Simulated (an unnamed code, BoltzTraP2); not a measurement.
# Ba2TeSe (invented, CuAu-ordered zincblende type): band edges, effective masses and transport

How do electrons and holes move in Ba2TeSe (invented, CuAu-ordered zincblende type)? Find the band edges, their curvature and the transport coefficients against doping.

Program: the unnamed code. Level of theory: DFT PBE, scalar-relativistic, plane waves, PAW. Results are calculated unless marked as measured.

## Step 1: Starting point

Symmetry: P-4m2, No. 115, tetragonal system. The conventional cell has a = 5.536 Å, b = 5.536 Å, c = 7.829 Å, α = 90.00°, β = 90.00°, γ = 90.00°. Nearest to Se lie 4 Ba at 3.39 Å. Te has 4 Ba at 3.39 Å nearest. Ba has 2 Se at 3.39 Å and 2 Te at 3.39 Å nearest. Farther neighbours and most contacts between anions are not listed.

## Step 2: A first look on a coarse mesh

A cheap first run: it tells metal from semiconductor and sets the mesh and the occupations of what follows.

Input file input.yaml:

```yaml
crystal:
  lattice:
    - [5.53585, 0.0, 0.0]
    - [0.0, 5.53585, 0.0]
    - [0.0, 0.0, 7.82887]
  atoms:
    - { symbol: Se, position: [0.0, 0.0, 0.0] }
    - { symbol: Te, position: [0.5, 0.5, 0.5] }
    - { symbol: Ba, position: [0.0, 0.5, 0.25] }
    - { symbol: Ba, position: [0.5, 0.0, 0.75] }
kpoints:
  mp_grid: { grid: [4, 4, 4] }
hamiltonian:
  xc: pbe
scf:
  occupations: { method: gaussian, width: 0.1 }
output:
  forces: true
  stress: true
  eigenvalues: true
```

Command:

```console
dft run input.yaml --threads 2 --pin off --max-ram 5120MiB --backend cpu --events-out ev --progress --plain --runs-dir out
```

Numbers of over 12 decimals in the logs are rounded to 6 here.

The log of the run:

```text
Engine: dft, x86_64-unknown-linux-gnu
Pseudopotentials: kind: paw
Pseudopotential: Se, paw, valence charge 16, recommended cutoff 420 eV (normal), Se.paw
Pseudopotential: Te, paw, valence charge 16, recommended cutoff 420 eV (normal), Te.paw
Pseudopotential: Ba, paw, valence charge 10, recommended cutoff 420 eV (normal), Ba.paw
Functional definition: PBE
  parameter kappa = 0.804
  parameter beta = 0.066725
  exchange = pbe_x(kappa = kappa, mu = beta*pi^2/3)
  correlation = pbe_c(beta = beta)
Crystal: 4 atoms, lattice volume = 239.921 Å³
Basis set: ecut = 420 eV, 4743 PW (Γ), exchange–correlation on 80×80×108 points (8 copies of the dense FFT grid, shifted against one another)
Bands: 32, of which v1, the nominal top of the filled ones, is band 26 counted from 1 (25 counted from 0)
Symmetry: 8 space group operations
Space group: P-4m2 (ITA 115), of the structure as read, at distance tolerance 6.2e-5 Å
k-points: 18 of 64 (time reversal used)
Non-local potential: Se, projectors of the file, l = 0: 2, l = 1: 2, l = 2: 3, l = 3: 1
Non-local potential: Te, projectors of the file, l = 0: 2, l = 1: 2, l = 2: 2, l = 3: 2
Non-local potential: Ba, projectors of the file, l = 0: 3, l = 1: 2, l = 2: 2, l = 3: 2
PAW form: soft (Blöchl's): semilocal exchange-correlation on the pseudo side does not see the compensation charge
PAW one-centre angular grid: Se, 590 points (default); XC on 64 Gauss nodes
PAW one-centre angular grid: Te, 590 points (default); XC on 64 Gauss nodes
PAW one-centre angular grid: Ba, 194 points (default); XC on 64 Gauss nodes
Initial density: superposition of atomic densities (neutral atoms: chi_scale 0, normalization atom), corrected by the library's trained network
Initial wavefunctions: pseudopotential atomic-orbital guess
Functional: x = pbe(κ = 0.804, μ = 0.219515), c = pbe(β = 0.066725)
SCF iter   1: F=—  HF=-24354.623011 eV  |F-HF|=—  |Δ(HF+E_count)|=         —  Δρ=1.11e-3  dr2=5.23e-3  ethr=1.77e-3  ⟨swp⟩=10.9  Hψ=2961  notcnv=0
preconditioner: auto → Resta (q_TF=auto, 2.115 Å⁻¹)  ε∞=2.4  [insulator: Δε(μ)=2.307 eV  Ē_g=10.632 eV  σ=0.100 eV  W_gap=1.00  n_scr=36 (ndim 8)  ℏωp=12.7 eV  f_vac=0.245  D(μ)=0.00/eV (n_scr^D=0)  ε∞_Penn≈2.4]
SCF iter   2: F=—  HF=-24354.624238 eV  |F-HF|=—  |Δ(HF+E_count)|=   1.23e-3  Δρ=4.59e-4  dr2=7.50e-4  ethr=1.01e-5  ⟨swp⟩=2.2  Hψ=1018  notcnv=0  defer=1
SCF iter   3: F=—  HF=-24354.625209 eV  |F-HF|=—  |Δ(HF+E_count)|=   9.72e-4  Δρ=1.96e-4  dr2=1.81e-4  ethr=1.44e-6  ⟨swp⟩=2.0  Hψ=1012  notcnv=0  defer=1
automatic band count: iteration 3 solves 31 bands in place of 32: the levels show a gap, and the empty bands left out lie too high to hold charge; the band table lists the bands solved (type scf.n_extra_bands for more)
SCF iter   4: F=—  HF=-24354.625553 eV  |F-HF|=—  |Δ(HF+E_count)|=   3.44e-4  Δρ=7.00e-5  dr2=3.39e-5  ethr=3.49e-7  ⟨swp⟩=2.0  Hψ=1012  notcnv=0  defer=1
SCF iter   5: F=—  HF=-24354.625619 eV  |F-HF|=—  |Δ(HF+E_count)|=   6.62e-5  Δρ=2.64e-5  dr2=4.84e-6  ethr=6.52e-8  ⟨swp⟩=3.0  Hψ=1074  notcnv=0  defer=1
SCF iter   6: F=—  HF=-24354.625632 eV  |F-HF|=—  |Δ(HF+E_count)|=   1.30e-5  Δρ=1.07e-5  dr2=4.04e-7  ethr=9.31e-9  ⟨swp⟩=3.0  Hψ=1069  notcnv=0  defer=1
SCF iter   7: F=-24354.625634 eV  HF=-24354.625634 eV  |F-HF|=7.35e-8  |Δ(HF+E_count)|=   1.90e-6  Δρ=1.93e-6  dr2=2.38e-8  ethr=1.92e-10  ⟨swp⟩=11.0  Hψ=2622  notcnv=0
SCF 1 converged in 7 iterations: F = -24354.625634 eV  dr2 = 2.38e-8
  greatest PAW one-centre occupation: 1.000 electrons in one spin orbital (limit 2), on the Se atom at site 0 (counted from 0), in its partial waves of l = 2
SCF converged after 7 iterations
Free energy (F): -24354.625634 eV
Harris-Foulkes:  -24354.625634 eV  (|F-HF|=7.35e-8)
Internal energy: -24354.625634 eV  (E = F + TS)
E sigma→0 (E₀):  -24354.625634 eV
Fermi energy:    3.750424 eV
--- Per-component energies (eV) ---
  E_band       = -956.829109
  E_kinetic    = 632.363949
  E_local      = -6170.857285  (includes V_loc(G=0)·N_el)
  E_nonlocal   = -792.264568
  E_hartree    = 3039.993992
  E_xc         = -563.904299
  E_vxc        = -472.336347  (∫ρ·V_xc dr)
  E_paw        = -17025.830953  (= ΣΔE_a)
  E_vpaw       = -233.722516  (= ΣTr[D̂ρ^β])
  E_aug_tail   = -0.000748  (compensation charges beyond the density's cutoff)
  E_ewald      = -3474.125723
  E_smearing   = -0.000000  (= −TS)
  E_closure    = 0.000000  (closes the sum)
  Σ components = -24354.625634   (vs F -24354.625634, Δ=0.00e0)
--- Forces (eV/Å), atoms counted from 1 ---
  atom   1  Se     0.00000000     0.00000000     0.00000000
  atom   2  Te    -0.00000000     0.00000000     0.00000000
  atom   3  Ba     0.00000000     0.00000000    -0.62917475
  atom   4  Ba     0.00000000     0.00000000     0.62917475
  max |Σ_I F_I| component: 1.11e-16 eV/Å
--- Stress (GPa, compression-positive) ---
       -1.562195       0.000000       0.000000
        0.000000      -1.562195       0.000000
        0.000000       0.000000      -1.562028
  P = ⅓ Tr σ = -1.5621 GPa (-15.621 kbar)
--- Band table (eV; the first three rows and the last of 18) ---
  k-point 0: bands = [... 22 lower, 2.1072, 2.1821, 2.5416, 2.5416, 4.9007, 5.5561, 6.4688, 6.7669, ... 1 higher]
  k-point 1: bands = [... 22 lower, 2.1451, 2.1451, 2.4871, 2.4871, 5.2920, 5.6093, 6.4476, 6.8432, ... 1 higher]
  k-point 2: bands = [... 22 lower, 2.1999, 2.1999, 2.4159, 2.4159, 5.7718, 5.9722, 6.3053, 6.4008, ... 1 higher]
  k-point 17: bands = [... 22 lower, 2.2157, 2.2157, 2.4407, 2.5958, 5.4822, 5.6365, 6.3325, 6.3325, ... 1 higher]
```

The job ended after 3.7 s (2 threads of Intel Xeon Platinum 8488C (Sapphire Rapids), shared host; peak memory 0.55 GiB; 7 s of CPU time).

This step gave:

- free energy: -24354.6256 eV
- pressure: -1.562 GPa
- energy per atom: -6088.6564 eV
- volume per atom: 59.98 Å³
- VBM k: -0.5, -0.5, -0.5
- CBM k: 0, 0, 0
- gap on the ground-state mesh: 2.305 eV
- direct gap on the ground-state mesh: 2.359 eV

Force by atom:

```
atom  x (eV/Å)  y (eV/Å)  z (eV/Å)   size
 Se1     0.000     0.000     0.000  0.000
 Te2     0.000     0.000     0.000  0.000
 Ba3     0.000     0.000    -0.629  0.629
 Ba4     0.000     0.000     0.629  0.629
```

The cell starts stretched (-1.6 GPa), and the mesh shows a gap of 2.30 eV.

## Step 3: Rough relaxation

The start is far from rest, so a rough relaxation on the coarse mesh comes first.

Edit input.yaml of step 2 so:

```diff
@@ -20 +20,6 @@
   eigenvalues: true
+relax:
+  adjacent_minimum: "off"
+  f_tol: 0.05
+  max_steps: 80
+  cell: { stress_tol: 0.5 }
```

The log of the run:

```text
[...]
Crystal: 4 atoms, lattice volume = 239.921 Å³
Basis set: ecut = 420 eV, 4743 PW (Γ), exchange–correlation on 80×80×108 points (8 copies of the dense FFT grid, shifted against one another)
Bands: 32, of which v1, the nominal top of the filled ones, is band 26 counted from 1 (25 counted from 0)
Symmetry: 8 space group operations
[...]
k-points: 18 of 64 (time reversal used)
[...]
SCF iter   1: F=—  HF=-24354.623011 eV  |F-HF|=—  |Δ(HF+E_count)|=         —  Δρ=1.11e-3  dr2=5.23e-3  ethr=1.77e-3  ⟨swp⟩=10.9  Hψ=2961  notcnv=0
[...]
SCF iter   7: F=-24354.625634 eV  HF=-24354.625634 eV  |F-HF|=7.36e-8  |Δ(HF+E_count)|=   1.90e-6  Δρ=1.93e-6  dr2=2.38e-8  ethr=1.92e-10  ⟨swp⟩=11.6  Hψ=2781  notcnv=0
SCF 1 converged in 7 iterations: F = -24354.625634 eV  dr2 = 2.38e-8
[...]
relax step   1: F+E_penalty+E_count = -24354.62563431 eV  Δ(F+E_penalty+E_count) = +0.000e0 eV  max|allowed force component| = 6.292e-1 eV/Å  Δτ_max = 0.0000 Å  P = -1.562 GPa  Ω = 239.921 Å³  (7 SCF iters, dr2 threshold 1.00e-7 eV, accepted)
Crystal: 4 atoms, lattice volume = 223.884 Å³
Basis set: ecut = 420 eV, 4333 PW (Γ), exchange–correlation on 80×80×108 points (8 copies of the dense FFT grid, shifted against one another)
[...]
iter 1 solved again at ethr=1.71e-4 eV; its pass at ethr=3.10e-3 eV (dr2=8.88e-2 eV) is discarded
[...]
SCF iter   7: F=-24354.837843 eV  HF=-24354.837843 eV  |F-HF|=7.29e-7  |Δ(HF+E_count)|=   1.34e-5  Δρ=9.37e-6  dr2=3.57e-7  ethr=7.69e-10  ⟨swp⟩=7.5  Hψ=3490  notcnv=0
SCF 2 converged in 7 iterations: F = -24354.837843 eV  dr2 = 3.57e-7
relax step   2: F+E_penalty+E_count = -24354.83784326 eV  Δ(F+E_penalty+E_count) = -2.122e-1 eV  max|allowed force component| = 1.724e-1 eV/Å  Δτ_max = 0.1950 Å  P = -0.658 GPa  Ω = 223.884 Å³  energy of the carried Pulay correction = +4.277e-4 eV  (7 SCF iters, dr2 threshold 4.00e-7 eV, accepted)
Crystal: 4 atoms, lattice volume = 218.652 Å³
Basis set: ecut = 420 eV, 4209 PW (Γ), exchange–correlation on 80×80×108 points (8 copies of the dense FFT grid, shifted against one another)
[...]
SCF iter   6: F=-24354.857201 eV  HF=-24354.857201 eV  |F-HF|=3.44e-7  |Δ(HF+E_count)|=   6.90e-6  Δρ=5.83e-6  dr2=1.61e-7  ethr=7.69e-10  ⟨swp⟩=8.7  Hψ=2993  notcnv=0
SCF 3 converged in 6 iterations: F = -24354.857201 eV  dr2 = 1.61e-7
relax step   3: F+E_penalty+E_count = -24354.85720097 eV  Δ(F+E_penalty+E_count) = -1.936e-2 eV  max|allowed force component| = 6.930e-2 eV/Å  Δτ_max = 0.0210 Å  P = -0.200 GPa  Ω = 218.652 Å³  energy of the carried Pulay correction = +5.738e-4 eV  (6 SCF iters, dr2 threshold 4.00e-7 eV, accepted)
[...]
relax step   4: F+E_penalty+E_count = -24354.85945347 eV  Δ(F+E_penalty+E_count) = -2.252e-3 eV  max|allowed force component| = 3.433e-3 eV/Å  Δτ_max = 0.0141 Å  P = +0.001 GPa  Ω = 216.573 Å³  energy of the carried Pulay correction = +6.327e-4 eV  (6 SCF iters, dr2 threshold 3.00e-7 eV, accepted)
Basis set: ecut = 420 eV, 4193 PW (Γ), exchange–correlation on 72×72×108 points (8 copies of the dense FFT grid, shifted against one another)
[...]
SCF iter   4: F=-24354.858855 eV  HF=-24354.858855 eV  |F-HF|=2.88e-9  |Δ(HF+E_count)|=   2.38e-8  Δρ=9.68e-7  dr2=1.62e-9  ethr=7.69e-12  ⟨swp⟩=7.0  Hψ=2744  notcnv=0
SCF 5 converged in 4 iterations: F = -24354.858855 eV  dr2 = 1.62e-9
relax step   5: F+E_penalty+E_count = -24354.85885509 eV  Δ(F+E_penalty+E_count) = +5.984e-4 eV  max|allowed force component| = 3.437e-3 eV/Å  Δτ_max = 0.0000 Å  P = +0.001 GPa  Ω = 216.573 Å³  stress off target by 9.13e-3 GPa  SCF on the basis re-selected at this cell (its energy is not comparable with the rows above)  (4 SCF iters)
basis re-selected at this cell: Δ(F+E_penalty+E_count) = +5.984e-4 eV, ΔP = -0.001 GPa vs the last step (what re-selecting the basis moved, of the pressure what is left beyond the Pulay correction that the steps carried, after the strain that the cell walked since its last selection, with what the two solves' SCF thresholds leave and, on support functions, any second-order correction that the steps lacked; it is no measure of the basis error at this ecutwfc). The dense FFT grid was sized anew with the basis: this SCF ran on 36×36×54 points, the steps before it on 40×40×54, so part of this shift can come from that change (see relax.cell in the input reference). [rest of the remark cut]
SCF converged after 4 iterations
Free energy (F): -24354.858855 eV
[...]
Internal energy: -24354.858855 eV  (E = F + TS)
E sigma→0 (E₀):  -24354.858855 eV
Fermi energy:    4.471351 eV
[...]
--- Forces (eV/Å), atoms counted from 1 ---
  atom   1  Se    -0.00000000     0.00000000     0.00000000
  atom   2  Te     0.00000000     0.00000000    -0.00000000
  atom   3  Ba     0.00000000    -0.00000000     0.00343731
  atom   4  Ba     0.00000000     0.00000000    -0.00343731
  max |Σ_I F_I| component: 1.21e-16 eV/Å
--- Stress (GPa, compression-positive) ---
        0.005488      -0.000000       0.000000
       -0.000000       0.005488      -0.000000
        0.000000      -0.000000      -0.009134
  P = ⅓ Tr σ = 0.0006 GPa (0.006 kbar)
--- Band table (eV; the first three rows and the last of 18) ---
  k-point 0: bands = [... 22 lower, 2.6449, 2.7164, 3.2894, 3.2894, 5.6504, 6.3351, 7.3105, 7.6275, ... 2 higher]
  k-point 1: bands = [... 22 lower, 2.6876, 2.6876, 3.2222, 3.2222, 6.0505, 6.4101, 7.3450, 7.6759, ... 2 higher]
  k-point 2: bands = [... 22 lower, 2.7432, 2.7432, 3.1428, 3.1428, 6.4797, 6.7375, 7.2896, 7.3664, ... 2 higher]
  k-point 17: bands = [... 22 lower, 2.8302, 2.8302, 3.1719, 3.2326, 6.1654, 6.3994, 7.1007, 7.1007, ... 2 higher]
--- Relaxed structure (4 steps of the walk, 4 accepted, 1 SCFs on fresh bases) ---
  F+E_penalty+E_count = -24354.85885509 eV   max|allowed force component| = 3.437e-3 eV/Å   (the final SCF, on the basis selected at the relaxed cell)
  cell:  # Å, volume = 216.5735 Å³
    - [5.342529, 0, 0]
    - [0, 5.342529, 0.0]
    - [0, 0.0, 7.587723]
  atoms:
    - { symbol: Se, position: [0, 0, 0] }
    - { symbol: Te, position: [0.5, 0.5, 0.500000] }
    - { symbol: Ba, position: [0, 0.5, 0.229578] }
    - { symbol: Ba, position: [0.5, 0, 0.770422] }
```

The job ended after 23 s (2 threads; peak memory 0.58 GiB; 45 s of CPU time).

The steps of the relaxation:

```
step  energy less that of the first step (eV)  largest force component (eV/Å)  pressure (GPa)  volume (Å³)
   1                                   0.0000                          0.6292           -1.56       239.92
   2                                  -0.2122                          0.1724           -0.66       223.88
   3                                  -0.2316                          0.0693           -0.20       218.65
   4                                  -0.2338                          0.0034            0.00       216.57
  5*                                  -0.2332                          0.0034            0.00       216.57
```

Relaxation steps marked * repeat the geometry before them on a plane-wave basis chosen anew for their cell, so energy and pressure can jump there.

The run keeps the 8 symmetry operations that it works with, so distortions that break them were not tested.

```
conventional cell, symmetrised  before  after  change
                         a (Å)   5.536  5.343  -3.5 %
                         b (Å)   5.536  5.343  -3.5 %
                         c (Å)   7.829  7.588  -3.1 %
              volume (Å³/atom)   59.98  54.14  -9.7 %
```

The atoms that moved most (Å, as changes of fractional coordinates times the final cell):

```
atom     dx     dy      dz  length
 Ba3  0.000  0.000  -0.155   0.155
 Ba4  0.000  0.000   0.155   0.155
```

Numbers from this step:

| Item | Value |
| --- | --- |
| free energy | -24354.8589 eV |
| pressure | 6.14e-4 GPa |
| energy per atom | -6088.7147 eV |
| volume per atom | 54.14 Å³ |
| VBM k | 0, 0, 0 |
| gap on the ground-state mesh | 2.361 eV |
| direct gap on the ground-state mesh | 2.361 eV |

The relaxation ends with a largest force component of 0.0034 eV/Å and a pressure of 0.00 GPa.

## Step 4: Relaxing the structure

Band edges move by tens of meV for each per cent of volume, so cell and ions are relaxed before anything is read from the bands.

Input file input.yaml:

```yaml
crystal:
  lattice:
    - [5.3425293588, 0.0, 0.0]
    - [0.0, 5.3425293588, 0.0]
    - [0.0, 0.0, 7.5877227039]
  atoms:
    - { symbol: Se, position: [0.0, 0.0, 0.0] }
    - { symbol: Te, position: [0.5, 0.5, 0.5] }
    - { symbol: Ba, position: [0.0, 0.5, 0.2295779176] }
    - { symbol: Ba, position: [0.5, 0.0, 0.7704220824] }
kpoints:
  mp_grid: { grid: [6, 6, 4] }
hamiltonian:
  xc: pbe
scf:
  occupations: { method: gaussian, width: 0.02 }
output:
  forces: true
  stress: true
  eigenvalues: true
relax:
  adjacent_minimum: "off"
  f_tol: 0.005
  max_steps: 80
  cell: { stress_tol: 0.05 }
```

The log of the run:

```text
[...]
Crystal: 4 atoms, lattice volume = 216.573 Å³
Basis set: ecut = 420 eV, 4193 PW (Γ), exchange–correlation on 72×72×108 points (8 copies of the dense FFT grid, shifted against one another)
Bands: 32, of which v1, the nominal top of the filled ones, is band 26 counted from 1 (25 counted from 0)
Symmetry: 8 space group operations
[...]
--- Relaxed structure (1 steps of the walk, 1 accepted, 1 SCFs on fresh bases) ---
[...]
cell:  # Å, volume = 216.5735 Å³
    - [5.3425293588, 0.0, 0.0]
    - [0.0, 5.3425293588, 0.0]
    - [0.0, 0.0, 7.5877227039]
  atoms:
    - { symbol: Se, position: [0.0, 0.0, 0.0] }
    - { symbol: Te, position: [0.500000, 0.500000, 0.5] }
    - { symbol: Ba, position: [0.0, 0.500000, 0.2295779176] }
    - { symbol: Ba, position: [0.500000, 0.0, 0.7704220824] }
[key lines of the parts left out:]
SCF converged after 6 iterations
Free energy (F): -24354.859007 eV
Fermi energy:    4.469806 eV
P = ⅓ Tr σ = 0.0007 GPa (0.007 kbar)
```

Elapsed: 15 s, on 2 threads; peak memory 0.61 GiB.

Little changed from the start: no atom moved by 0.005 Å and no cell edge by 0.1 %.

Numbers from this step:

```
free energy     : -24354.8590 eV
pressure        : 7.45e-4 GPa
energy per atom : -6088.7148 eV
```

(Continued in part 2 of 4.)

[Launcher and loader lines and one remark on files are left out of these logs.]

[Logs are printed without paths, hosts, clocks, repeated set-up lines and the standing remarks that a program may print on its own settings, such as how far it seeks lower states.]

[Hosts, paths, dates, database ids (printed as entryN), source tags and the programs' standing remarks are cut or masked in the printed files.]
